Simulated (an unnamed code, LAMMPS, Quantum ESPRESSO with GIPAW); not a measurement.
# Si4Al4Sr2O16: which units give the 27Al lines?

The model is an aluminosilicate glass of 26 atoms, Si4Al4Sr2O16, relaxed by DFT. Its 27Al parameters were calculated by GIPAW (PBE, shifts against aqueous Al3+), field gradients by PAW.

Simulated spectrum: 27Al fast MAS, 16.4 T (182.1 MHz), central transition to second order, lines broadened by 2 ppm; rigid lattice, with dipolar and J couplings and satellite transitions left out.

δ (ppm), intensity and a bar:
```
     89.6       0.00 
     85.2       0.00 
     80.8       0.01 
     76.3       0.38 ###########
     73.4       1.00 ##############################
     71.9       0.88 ##########################
     69.4       0.93 ############################
     67.5       0.64 ###################
     63.1       0.75 ######################
     62.4       0.79 ########################
     58.7       0.52 ################
     54.3       0.90 ###########################
     53.9       0.91 ###########################
     49.9       0.51 ###############
     47.0       0.61 ##################
     45.5       0.55 ################
     41.1       0.56 #################
     36.7       0.29 #########
     32.3       0.26 ########
     27.8       0.20 ######
     23.4       0.22 #######
     22.3       0.24 #######
     19.0       0.17 #####
     14.6       0.14 ####
     10.2       0.13 ####
      5.8       0.12 ####
      1.4       0.12 ####
     -3.0       0.13 ####
     -7.4       0.16 #####
    -10.4       0.22 #######
    -11.8       0.17 #####
    -16.2       0.11 ###
    -20.7       0.09 ###
    -25.1       0.02 #
    -29.5       0.02 #
    -33.9       0.02 #
    -38.3       0.02 #
    -42.7       0.02 #
    -47.1       0.02 
    -51.5       0.01 
    -55.9       0.00 
    -60.3       0.00 
    -64.4       0.00
```

Well-separated maxima, weaker and overlapping ones left out (ppm: height): 73.4: 1.00, 69.4: 0.93, 62.4: 0.79, 53.9: 0.91, 47.0: 0.61, 41.1: 0.56, 22.3: 0.24, -10.4: 0.22.

```csv
line,δ_iso (ppm),span on the shift scale (ppm),|C_Q| (MHz),η_Q
1,77.3,22.6,5.73,0.36
2,67.7,58.3,7.28,0.27
3,57.9,50.9,8.14,0.58
4,44.2,139.1,14.44,0.27
```

**Question.** What surrounds the Al atoms behind each line?

In the model: Al[4]: lines 1, 2, 3; Al[5]: line 4. The classes stand apart in shift or in quadrupolar coupling.

```csv
atom,surroundings,further,mean bond (Å),bridge angle (°),δ_iso (ppm)
Al5,Al[4],"next 3 Al, 2 Si (an anion bridges three)",1.775,127,77.3
Al6,Al[4],"next 2 Al, 2 Si",1.768,143,67.7
Al7,Al[4],"next 2 Al, 3 Si (an anion bridges three)",1.792,134,57.9
Al8,Al[5],"next 3 Al, 2 Si (an anion bridges three) (a shared edge)",1.890,112,44.2
```

Higher coordination shields Al: the mean shift drops by 23 ppm for each further neighbour, judged on single atoms in some classes. A cell this small, quenched at 20 K/ps, samples local units but gives no reliable shares of them. Strain and the lack of motion tend to raise the couplings of tetrahedral and modifier sites above measured ones. In tests on four oxide crystals this set-up gave field gradients 4 to 9 % above those of a second PAW code at oxygen, and 6 % below at Al in corundum. The k mesh (2×2×2, shifted) is coarse and was not converged for this cell. The reference line of 27Al has a scatter of 4.0 ppm.

Wall times in the study that this comes from, which may hold more runs than are used here (PBE, SrAl2Si2O8, 26 atoms, k-mesh 2×2×2), on shared hosts:

| program | run | cutoff | hardware | wall time |
| --- | --- | --- | --- | --- |
| unnamed code | SCF and fields at the nuclei | 420 eV | 4 threads of Arm Neoverse N1 | 14 s |

Each time is that of one step. Some steps read the files of earlier runs, which need not all be listed here.

[Logs are printed without paths, hosts, clocks, repeated set-up lines and the standing remarks that a program may print on its own settings, such as how far it seeks lower states.]

[Hosts, paths, dates, database ids (printed as entryN), source tags and the programs' standing remarks are cut or masked in the printed files.]

[Where a shifted k mesh is named, it is that of the shielding runs; field gradients and relaxations by the unnamed code can have run on the unshifted mesh.]

[This study's Quantum ESPRESSO runs used a patched development version (8.0dev).]
